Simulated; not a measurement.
# Quasiparticle gap of Ge2H (hydrogen-terminated (001) film, symmetric dihydride, 8 layers), part 2 of 2

How far does one-shot GW move the PBEsol gap of Ge2H (hydrogen-terminated (001) film, symmetric dihydride, 8 layers)?

PBEsol, then G0W0 on it, plane waves, PAW. Known limits of the many-body steps: finite bands, screening cutoff and k mesh; no spin-orbit coupling in G0W0.

So far. Step 2 (Bands along the symmetry lines): Over mesh and path the gap is 1.014 eV, direct, at k = Γ. The program's warnings for this run: xc potential rough in thin density.

### Step 3. G0W0 on the 4×4×1 mesh

G0W0 replaces the xc potential by a self-energy built once from the orbitals of the start. Levels are corrected in the window of bands that the input names, at points of the mesh.

This step: G0W0 on PBEsol, plane waves, PAW; PAW set soft_1.

File input.yaml:

```yaml
crystal:
  lattice:
    - [4.000810168, 0.0, 0.0]
    - [0.0, 4.000810168, 0.0]
    - [0.0, 0.0, 46.6]
  atoms:
    - { symbol: Ge, position: [0.0, 0.0, 0.3945543886] }
    - { symbol: Ge, position: [1.0, 0.5, 0.4242338144] }
    - { symbol: Ge, position: [0.5, 0.5, 0.454530241] }
    - { symbol: Ge, position: [0.5, 1.0, 0.4848297431] }
    - { symbol: Ge, position: [0.0, 0.0, 0.5151702569] }
    - { symbol: Ge, position: [1.0, 0.5, 0.545469759] }
    - { symbol: Ge, position: [0.5, 0.5, 0.5757661856] }
    - { symbol: Ge, position: [0.5, 1.0, 0.6054456114] }
    - { symbol: H, position: [0.3047525499, 1.0, 0.3744762731] }
    - { symbol: H, position: [0.6952474501, 1.0, 0.3744762731] }
    - { symbol: H, position: [0.1952474501, 1.0, 0.6255237269] }
    - { symbol: H, position: [0.8047525499, 0.0, 0.6255237269] }
  periodic: [true, true, false]
kpoints:
  mp_grid: { grid: [4, 4, 1] }
hamiltonian:
  xc: pbesol
  pseudopotentials: { kind: paw, paw: { folder: soft_1 }, xc_functional: pbe }
scf:
  occupations: { method: fixed }
  convergence: { dr2_threshold: 1.0e-10 }
gw:
  n_empty_bands: 1100
  ecut_chi: 75.0
  qp_bands: [v4, c4]
  qp_kpoints: band_edges
  screening: { model: contour_deformation }
```

The run is started by

```bash
dft run input.yaml --threads 3 --pin off --max-ram 92160MiB --backend cuda --events-out ev --progress --plain --runs-dir out --devices 1 --max-vram 13GiB
```

Numbers of over 12 decimals in the logs are rounded to 6 here.

The log of the run:

```text
GPUs: using 1 of 1 available (devices: 1).
[...]
GPU FFT provider: cuFFT
GPU libraries: cuBLAS 13.8.2, cuFFT 12.4.0, cuSOLVER 12.3.4
Crystal: 12 atoms, lattice volume = 745.902 Å³
Basis set: ecut = 420 eV, 14603 PW (Γ)
Bands: 70, of which v1, the nominal top of the filled ones, is band 58 counted from 1 (57 counted from 0)
Symmetry: 8 space group operations
[...]
k-points: 9 of 16
[...]
GPU buffer pool allocated for 233280 grid points (all kernels)
[...]
SCF iter   1: F=—  HF=-34090.162103 eV  |F-HF|=—  |Δ(HF+E_count)|=         —  Δρ=2.64e-2  dr2=4.39e0  ethr=3.10e-3  ⟨swp⟩=6.1  Hψ=2205  notcnv=0  defer=82
[...]
SCF iter  14: F=-34088.996928 eV  HF=-34088.996928 eV  |F-HF|=1.67e-10  |Δ(HF+E_count)|=  3.64e-10  Δρ=2.41e-8  dr2=2.37e-11  ethr=1.00e-12  ⟨swp⟩=16.8  Hψ=2800  notcnv=0
SCF 1 converged in 14 iterations: F = -34088.996928 eV  dr2 = 2.37e-11
[...]
NSCF: frozen V_eff on 9 k-points
the band table was solved once the SCF had ended and its energy, with any forces and stress, was formed, with the checks that follow a solve (2819 applications of the Hamiltonian). They found nothing against the state; the energy, forces and stress were not computed again (output.eigenvalues in the input reference)
[...]
G₀W₀ screening: q 1/9
[... further progress lines ...]
SCF converged after 14 iterations
Free energy (F): -34088.996928 eV
[...]
Internal energy: -34088.996928 eV  (E = F + TS)
E sigma→0 (E₀):  -34088.996928 eV
Fermi energy:    -4.525564 eV
[...]
--- Band table (eV; the first three rows and the last of 9) ---
  k-point 0: bands = [... 54 lower, -5.5098, -5.4667, -4.5369, -4.5256, -3.5220, -3.3735, -3.3536, -2.7710, ... 8 higher]
  k-point 1: bands = [... 54 lower, -6.0097, -5.4867, -5.4657, -4.7516, -3.0113, -2.9935, -2.8140, -1.6842, ... 8 higher]
  k-point 2: bands = [... 54 lower, -6.1694, -5.5467, -5.5247, -5.4948, -3.4654, -3.3097, -2.4891, -1.2966, ... 8 higher]
  k-point 8: bands = [... 54 lower, -7.3150, -7.3150, -7.2968, -7.2968, -2.8600, -2.8600, -2.7214, -2.7214, ... 8 higher]
  ° read free of the cell's end (the report's vacuum.weakly_bound_levels)
--- G₀W₀: contour deformation, 7 samples at zero and on the imaginary axis and 1 off it, 16 q-points, 1100 empty bands' worth ---
  eigenvalues of the whole cell's RPA ε∞ on this k-mesh (on a slab, of 1 + 4πα/V) = 1.2470, 8.9657, 9.1571; static W/v taken at q = 0 is 0.268408
  gw.qp_kpoints: band_edges: 6 of 9 stored k-points solved, in 1 pass; an edge of the gap read off the rows below is read off those points alone
    valence top: of the k-points left out ik 4 came nearest to being solved in a further pass, in band 57 (counted from 1, as in the quasiparticle table): it holds the edge there only if its correction is more favourable than any solved in that band by at least 1.255 eV; those differ by 0.183 eV
    conduction bottom: of the k-points left out ik 4 came nearest to being solved in a further pass, in band 59 (counted from 1, as in the quasiparticle table): it holds the edge there only if its correction is more favourable than any solved in that band by at least 0.880 eV; those differ by 0.331 eV
    ik  band        ε_KS         Σx   Σc(E_QP)       V_xc       Z   E_QP_lin       E_QP  E_QP is
     0    55     -5.5098   -15.1301     1.3436   -13.4303  0.7477    -5.8747    -5.8660  root
     0    56     -5.4667   -14.9703     0.7814   -14.1097  0.7283    -5.5460    -5.5458  root
     0    57     -4.5369   -15.2292     0.9369   -14.0504  0.7321    -4.7813    -4.7788  root
     0    58     -4.5256   -15.5679     1.0973   -14.1747  0.7312    -4.8254    -4.8215  root
     0    59     -3.5220   -10.9274    -3.4465   -14.8504  0.7386    -3.0336    -3.0455  root
     0    60     -3.3735    -7.6564    -3.6589   -11.5187  0.7403    -3.1682    -3.1700  root
     0    61     -3.3536    -7.4474    -3.6694   -11.3035  0.7408    -3.1654    -3.1669  root
     0    62     -2.7710    -7.5445    -3.7448   -11.5172  0.7279    -2.5382    -2.5431  root
     1    55     -6.0097   -14.9021     1.2792   -13.3583  0.7202    -6.2777    -6.2743  root
     1    56     -5.4867   -14.4030     0.9507   -13.2338  0.7276    -5.7073    -5.7052  root
     1    57     -5.4657   -15.7120     1.5808   -13.7064  0.7137    -5.8908    -5.8905  root
     1    58     -4.7516   -15.5732     1.1585   -14.1165  0.7296    -5.0538    -5.0498  root
     1    59     -3.0113    -9.2397    -3.6609   -13.2646  0.7357    -2.6408    -2.6474  root
     1    60     -2.9935    -9.6329    -3.6338   -13.6386  0.7364    -2.6148    -2.6216  root
     1    61     -2.8140    -7.7795    -3.8287   -11.8436  0.7368    -2.5760    -2.5786  root
     1    62     -1.6842    -7.5073    -3.8366   -11.6401  0.7362    -1.3815    -1.3880  root
     2    55     -6.1694   -14.3929     1.2721   -12.8593  0.7200    -6.4344    -6.4310  root
     2    56     -5.5467   -15.3524     1.3999   -13.6260  0.7206    -5.8790    -5.8732  root
     2    57     -5.5247   -15.3567     1.4015   -13.6466  0.7239    -5.8383    -5.8333  root
     2    58     -5.4948   -15.3995     1.3869   -13.6915  0.7220    -5.8213    -5.8158  root
     2    59     -3.4654    -9.3687    -3.5089   -13.2167  0.7402    -3.1208    -3.1262  root
     2    60     -3.3097    -9.6108    -3.5588   -13.5305  0.7385    -2.9427    -2.9490  root
     2    61     -2.4891    -8.8565    -3.9017   -13.1519  0.7654    -2.0819    -2.0954  root
     2    62     -1.2966    -8.0728    -3.9582   -12.4899  0.7259    -0.8259    -0.8377  root
     3    55     -5.7542   -14.8956     1.2220   -13.3804  0.7233    -6.0515    -6.0473  root
     3    56     -5.3735   -15.3076     1.3383   -13.6371  0.7170    -5.7192    -5.7056  root
     3    57     -5.3145   -14.9334     1.0983   -13.5583  0.7279    -5.5948    -5.5913  root
     3    58     -4.7169   -15.4146     1.0579   -14.0897  0.7301    -4.9870    -4.9839  root
     3    59     -3.0802    -8.7420    -3.5752   -12.6554  0.7373    -2.7363    -2.7420  root
     3    60     -2.8669    -9.6572    -3.5344   -13.4985  0.7344    -2.5556    -2.5600  root
     3    61     -2.7985    -8.0761    -3.7986   -12.1191  0.7369    -2.5513    -2.5540  root
     3    62     -2.5160    -8.9078    -3.7781   -13.0705  0.7245    -2.1146    -2.1314  root
     6    55     -5.5421   -15.3551     1.4040   -13.6330  0.7225    -5.8660    -5.8602  root
     6    56     -5.5421   -15.3551     1.4040   -13.6330  0.7225    -5.8660    -5.8602  root
     6    57     -5.4569   -15.4851     1.4031   -13.7281  0.7188    -5.8181    -5.8108  root
     6    58     -5.4569   -15.4851     1.4031   -13.7281  0.7188    -5.8181    -5.8108  root
     6    59     -3.3122    -9.7233    -3.4484   -13.4963  0.7379    -2.9827    -2.9875  root
     6    60     -3.3122    -9.7233    -3.4484   -13.4963  0.7379    -2.9827    -2.9875  root
     6    61     -2.2845    -8.7660    -3.9161   -13.0896  0.7584    -1.8541    -1.8769  root
     6    62     -2.2845    -8.7660    -3.9161   -13.0896  0.7584    -1.8541    -1.8769  root
     8    55     -7.3150   -15.2032     2.1302   -12.6195  0.6996    -7.7819    -7.7685  root
     8    56     -7.3150   -15.2032     2.1302   -12.6195  0.6996    -7.7819    -7.7685  root
     8    57     -7.2968   -14.7518     1.9300   -12.4655  0.6998    -7.6608    -7.6531  root
     8    58     -7.2968   -14.7518     1.9300   -12.4655  0.6998    -7.6608    -7.6531  root
     8    59     -2.8600    -7.2094    -3.6111   -10.9665  0.7411    -2.7131    -2.7140  root
     8    60     -2.8600    -7.2094    -3.6111   -10.9665  0.7411    -2.7131    -2.7140  root
     8    61     -2.7214    -7.2837    -3.6824   -11.1240  0.7419    -2.5624    -2.5634  root
     8    62     -2.7214    -7.2837    -3.6824   -11.1240  0.7419    -2.5624    -2.5634  root
```

The job ended after 97 s (1 × NVIDIA H100 80GB HBM3 (shared by 6 runs) with 3 threads of AMD EPYC 7R13 (Zen 3), shared host; peak memory 5.5 GiB; 2.6 min of CPU time).

Numbers from this step:

```
bands summed                                    : 1158
plane waves in the screening matrix             : 1053
q-points in the mesh                            : 16
G0W0 gap over the corrected points              : 1.609 eV
k of the valence top                            : 0, 0, 0
k of the conduction bottom                      : 0, 0, 0
starting gap on the mesh                        : 1.004 eV
Z at the valence top                            : 0.7321
Z at the conduction bottom                      : 0.7403
least direct G0W0 gap over the corrected points : 1.609 eV
```

Over 6 of 9 irreducible mesh points the G0W0 gap is 1.609 eV, direct, at k = Γ. The PBEsol gap of this run on the mesh is 1.004 eV. Other states bound it: the two that bound the G0W0 gap lie 1.163 eV apart in PBEsol, so state for state the correction is 1.609 − 1.163 = +0.446 eV, while gap against gap it is 1.609 − 1.004 = +0.605 eV. The start of this run differs from the step before in mesh (6×6×1 and 4×4×1).

Labels follow the order of the start: v1 is the top filled band, c1 the lowest empty one; levels that stay degenerate share a row, the window can cut a multiplet, doubted levels are not marked in this list, bands outside the window were not corrected, and the list may be a part of the corrected levels. The levels before and after the correction (eV, zero at the valence-band top of each column):

|  | conduction bottom | valence top |
| --- | --- | --- |
| Kohn-Sham | 1.00 | 0.00 |
| G0W0 | 1.61 | 0.00 |

|  | level | occupation | energy (eV) |
| --- | --- | --- | --- |
| Kohn-Sham | Γ v4 | 2 | -0.984 |
| Kohn-Sham | Γ v3 | 2 | -0.941 |
| Kohn-Sham | Γ v2 | 2 | -0.011 |
| Kohn-Sham | Γ v1 | 2 | 0.000 |
| Kohn-Sham | Γ c1 | 0 | 1.004 |
| Kohn-Sham | Γ c2 | 0 | 1.152 |
| Kohn-Sham | Γ c3 | 0 | 1.172 |
| Kohn-Sham | Γ c4 | 0 | 1.755 |
| G0W0 | Γ v4 | 2 | -1.087 |
| G0W0 | Γ v3 | 2 | -0.767 |
| G0W0 | Γ v2 | 2 | 0.000 |
| G0W0 | Γ v1 | 2 | -0.043 |
| G0W0 | Γ c1 | 0 | 1.733 |
| G0W0 | Γ c2 | 0 | 1.609 |
| G0W0 | Γ c3 | 0 | 1.612 |
| G0W0 | Γ c4 | 0 | 2.236 |

The parts of the quasiparticle energy for the two states that bound the G0W0 gap, in eV on the run's own scale (QP = start + Σx + Σc − Vxc, with Σc at the quasiparticle energy):

| edge | k | band | start | Σx | Σc | Vxc | Z | QP |
| --- | --- | --- | --- | --- | --- | --- | --- | --- |
| valence top | Γ | 57 | −4.537 | −15.229 | 0.937 | −14.050 | 0.732 | −4.779 |
| conduction bottom | Γ | 60 | −3.373 | −7.656 | −3.659 | −11.519 | 0.740 | −3.170 |

### Step 4. Spin-orbit coupling

This run has two-component orbitals with spin-orbit coupling.

This step: DFT, PBEsol with spin-orbit coupling, plane waves, PAW; PAW set soft_1.

input.yaml: that of step 3 with these lines changed.

```diff
@@ -20,14 +20,16 @@
 kpoints:
-  mp_grid: { grid: [4, 4, 1] }
+  mp_grid: { grid: [6, 6, 1] }
+  band_path:
+    path: [[0.0, 0.0, 0.0], [0.5, 0.0, 0.0], [0.5, 0.5, 0.0], [0.0, 0.5, 0.0]]
+    npoints: 1
 hamiltonian:
   xc: pbesol
-  pseudopotentials: { kind: paw, paw: { folder: soft_1 }, xc_functional: pbe }
+  pseudopotentials: { kind: paw_fr, paw: { folder: soft_1 }, xc_functional: pbe }
 scf:
-  occupations: { method: fixed }
-  convergence: { dr2_threshold: 1.0e-10 }
-gw:
-  n_empty_bands: 1100
-  ecut_chi: 75.0
-  qp_bands: [v4, c4]
-  qp_kpoints: band_edges
-  screening: { model: contour_deformation }
+  occupations: { method: fermi_dirac, width: 0.02 }
+  n_extra_bands: 16
+magnetization:
+  noncollinear: true
+  spin_orbit: true
+output:
+  eigenvalues: true
```

The log of the run:

```text
[...]
GPUs: using 1 of 1 available (devices: 1).
[...]
non-collinear run that drives no moment, with spin-orbit: no starting moment large enough to seed its density (crystal.atoms[].spin), no starting occupations that ask for one, no magnetisation constraint and no magnetic field, so the semilocal B_xc is pinned to zero
[...]
GPU FFT provider: cuFFT
GPU libraries: cuBLAS 13.8.2, cuFFT 12.4.0, cuSOLVER 12.3.4
Crystal: 12 atoms, lattice volume = 745.902 Å³
Basis set: ecut = 420 eV, 14603 PW (Γ)
Bands: 132, of which v1, the nominal top of the filled ones, is band 116 counted from 1 (115 counted from 0)
Symmetry: 8 space group operations + 8 with time reversal
[...]
k-points: 16 of 36
Projection manifold: j_resolved (fully-relativistic pseudo-atomic orbitals)
[...]
GPU buffer pool allocated for 233280 grid points (all kernels)
[...]
SCF iter   1: F=—  HF=-34091.181002 eV  |F-HF|=—  |Δ(HF+E_count)|=         —  Δρ=2.62e-2  dr2=4.34e0  dr2_m=0.00e0 (ungated)  ethr=3.10e-3  |M|=0.00e0 ∫|m|=0.00e0 μB  |m|>n=0.0e0 m-floor=0.0e0 τ_xc=0.0e0  β_m=0.30  ⟨swp⟩=8.8  Hψ=5704  notcnv=0  defer=2
[...]
spin=Noncollinear: Resta preconditioning applied to the charge; magnetization (m_x, m_y, m_z) channels mix plain (no charge-response kernel on spin).
[...]
SCF converged after 9 iterations
Magnetization: |M| = 0.0000 μB,  M = (+0.0000, +0.0000, +0.0000) μB
Absolute magnetization: 0.0000 μB (∫|m|)
  site 0: m = (+0.0000, +0.0000, +0.0000) μB, |m| = 0.0000 μB  (R = 0.63 Å)
  site 1: m = (+0.0000, +0.0000, +0.0000) μB, |m| = 0.0000 μB  (R = 1.00 Å)
  site 2: m = (+0.0000, +0.0000, +0.0000) μB, |m| = 0.0000 μB  (R = 1.01 Å)
  site 3: m = (+0.0000, +0.0000, +0.0000) μB, |m| = 0.0000 μB  (R = 1.01 Å)
  site 4: m = (+0.0000, +0.0000, +0.0000) μB, |m| = 0.0000 μB  (R = 1.01 Å)
  site 5: m = (+0.0000, +0.0000, +0.0000) μB, |m| = 0.0000 μB  (R = 1.01 Å)
  site 6: m = (+0.0000, +0.0000, +0.0000) μB, |m| = 0.0000 μB  (R = 1.00 Å)
  site 7: m = (+0.0000, +0.0000, +0.0000) μB, |m| = 0.0000 μB  (R = 0.63 Å)
  site 8: m = (+0.0000, +0.0000, +0.0000) μB, |m| = 0.0000 μB  (R = 0.63 Å)
  site 9: m = (+0.0000, +0.0000, +0.0000) μB, |m| = 0.0000 μB  (R = 0.63 Å)
  site 10: m = (+0.0000, +0.0000, +0.0000) μB, |m| = 0.0000 μB  (R = 0.63 Å)
  site 11: m = (+0.0000, +0.0000, +0.0000) μB, |m| = 0.0000 μB  (R = 0.63 Å)
Free energy (F): -34090.032875 eV
[...]
Internal energy: -34090.032875 eV  (E = F + TS)
E sigma→0 (E₀):  -34090.032875 eV
Fermi energy:    -4.026339 eV
[...]
--- Band table (eV; the first three rows and the last of 16) ---
  k-point 0: bands = [... 112 lower, -4.6502, -4.6502, -4.4961, -4.4961, -3.5551, -3.5551, -3.4138, -3.4138, ... 12 higher]
  k-point 1: bands = [... 112 lower, -5.1979, -5.1979, -4.6551, -4.6551, -3.0889, -3.0889, -2.8530, -2.8530, ... 12 higher]
  k-point 2: bands = [... 112 lower, -5.4981, -5.4981, -5.0035, -5.0035, -3.2518, -3.2518, -3.2416, -3.2416, ... 12 higher]
  k-point 15: bands = [... 112 lower, -7.3291, -7.3291, -7.3291, -7.3291, -2.8981, -2.8981, -2.8981, -2.8981, ... 12 higher]
  ° read free of the cell's end (the report's vacuum.weakly_bound_levels)
```

Wall time 19 s (1 × NVIDIA H100 80GB HBM3 (shared by 6 runs) with 3 threads); peak memory 1.3 GiB.

Numbers from this step:

- gap: 0.9410 eV
- valence top at: Γ
- conduction bottom at: Γ
- least direct gap: 0.9410 eV
- cell height: 46.60 Å
- thickness between outer atoms: 11.70 Å
- ionisation potential (top face): 4.496 eV
- electron affinity (top face): 3.555 eV

Over mesh and listed points the gap is 0.941 eV, direct, at k = Γ. PBEsol+SOC against PBEsol: 0.941 − 1.014 = −0.073 eV, with the same mesh, set of files (read in its fully relativistic form for the spin-orbit run) and cutoff, and both edges at the same k points. The spin-orbit run sees mesh and listed points alone, so its gap is an upper bound: the coupling can move an edge off these points, and the change over the zone, its sign included where it is small, is not known.

### Step 5. The runs together

Each gap is the least one over the points named; times are wall times on shared hosts, not benchmarks. A G0W0 time includes the run's own self-consistent start. Runs with listed points see these and the mesh alone, so an edge that moves elsewhere is missed. Rows marked * are further runs, not shown as steps, whose inputs differ from the G0W0 step on the same start in the columns given; solver thresholds can differ too.

| level | mesh | files, cutoff | bands summed, screening | points | gap (eV) | valence top | conduction bottom | least direct gap (eV) | time |
| --- | --- | --- | --- | --- | --- | --- | --- | --- | --- |
| PBEsol | 6×6×1 | soft_1 PAW, 420 eV | - | mesh and path | 1.014 | Γ | Γ | 1.014 | 11 s |
| PBEsol+SOC | 6×6×1 | soft_1 PAW, 420 eV | - | mesh and listed points | 0.941 | Γ | Γ | 0.941 | 19 s |
| G0W0@PBEsol* | 4×4×1 | soft_1 PAW, 420 eV | 502, 41 eV | 6 of 9 irreducible mesh points | 1.440 | Γ | Γ | 1.440 | 48 s |
| G0W0@PBEsol | 4×4×1 | soft_1 PAW, 420 eV | 1158, 75 eV | 6 of 9 irreducible mesh points | 1.609 | Γ | Γ | 1.609 | 97 s |

### Step 6. Summary of results

```json
{
 "PBEsol gap over mesh and path": "1.014 eV, direct, at k = Γ",
 "G0W0@PBEsol gap over 6 of 9 irreducible mesh points": "1.609 eV, direct, at k = Γ",
 "PBEsol+SOC gap over mesh and listed points": "0.941 eV",
 "GW settings": "4×4×1 mesh, 1100 empty bands, screening to 75 eV, PAW set soft_1 files",
 "known limits": "finite bands, screening cutoff and k mesh; no spin-orbit coupling in G0W0"
}
```

In words: Over 6 of 9 irreducible mesh points the G0W0 gap is 1.609 eV, direct, at k = Γ. The PBEsol gap of this run on the mesh is 1.004 eV. Other states bound it: the two that bound the G0W0 gap lie 1.163 eV apart in PBEsol, so state for state the correction is 1.609 − 1.163 = +0.446 eV, while gap against gap it is 1.609 − 1.004 = +0.605 eV. The valence state moves by −4.779 − (−4.537) = −0.242 eV and the conduction state by −3.170 − (−3.373) = +0.203 eV, on the run's own scale; with 502 bands the edge states move by +0.093 and +0.349 eV, so the split between the edges depends on the bands and cutoff. Both edges that PBEsol shows over mesh and path lie at k points where levels were corrected. Levels at other points were not corrected, so a lower G0W0 gap elsewhere in the zone is not ruled out. From 502 bands and 41 eV to 1158 bands and 75 eV the gap moves by 1.609 − 1.440 = +0.169 eV; bands and screening cutoff rise together, so their parts are not told apart. The states that bound the gap change along the series, so no limit is drawn and it is not known. PBEsol+SOC against PBEsol: 0.941 − 1.014 = −0.073 eV, with the same mesh, set of files (read in its fully relativistic form for the spin-orbit run) and cutoff, and both edges at the same k points. The spin-orbit run sees mesh and listed points alone, so its gap is an upper bound: the coupling can move an edge off these points, and the change over the zone, its sign included where it is small, is not known. What spin-orbit coupling does to the G0W0 levels was not computed, so no sum with the G0W0 gap is formed. The G0W0 runs are scalar-relativistic. No pair of G0W0 runs that differ in the mesh alone is shown (4×4×1 is a supercell whose nearest images lie 16 Å apart), so the error from the mesh is not known here. G0W0 is shown with one set of atomic data (soft_1 PAW), so the error from the files is not known here.

[Paths, hosts, dates, memory and timing lines, banners, echoed tables and standing remarks are left out of the program output.]

[Logs are printed without paths, hosts, clocks, repeated set-up lines and the standing remarks that a program may print on its own settings, such as how far it seeks lower states.]

[Runs of the session that timed out or met a known fault of the program may be left out.]

[Cells called generated may have been cut or substituted from an entry of the Crystallography Open Database or the Materials Project.]

[Hosts, paths, dates, database ids (printed as entryN), source tags and the programs' standing remarks are cut or masked in the printed files.]
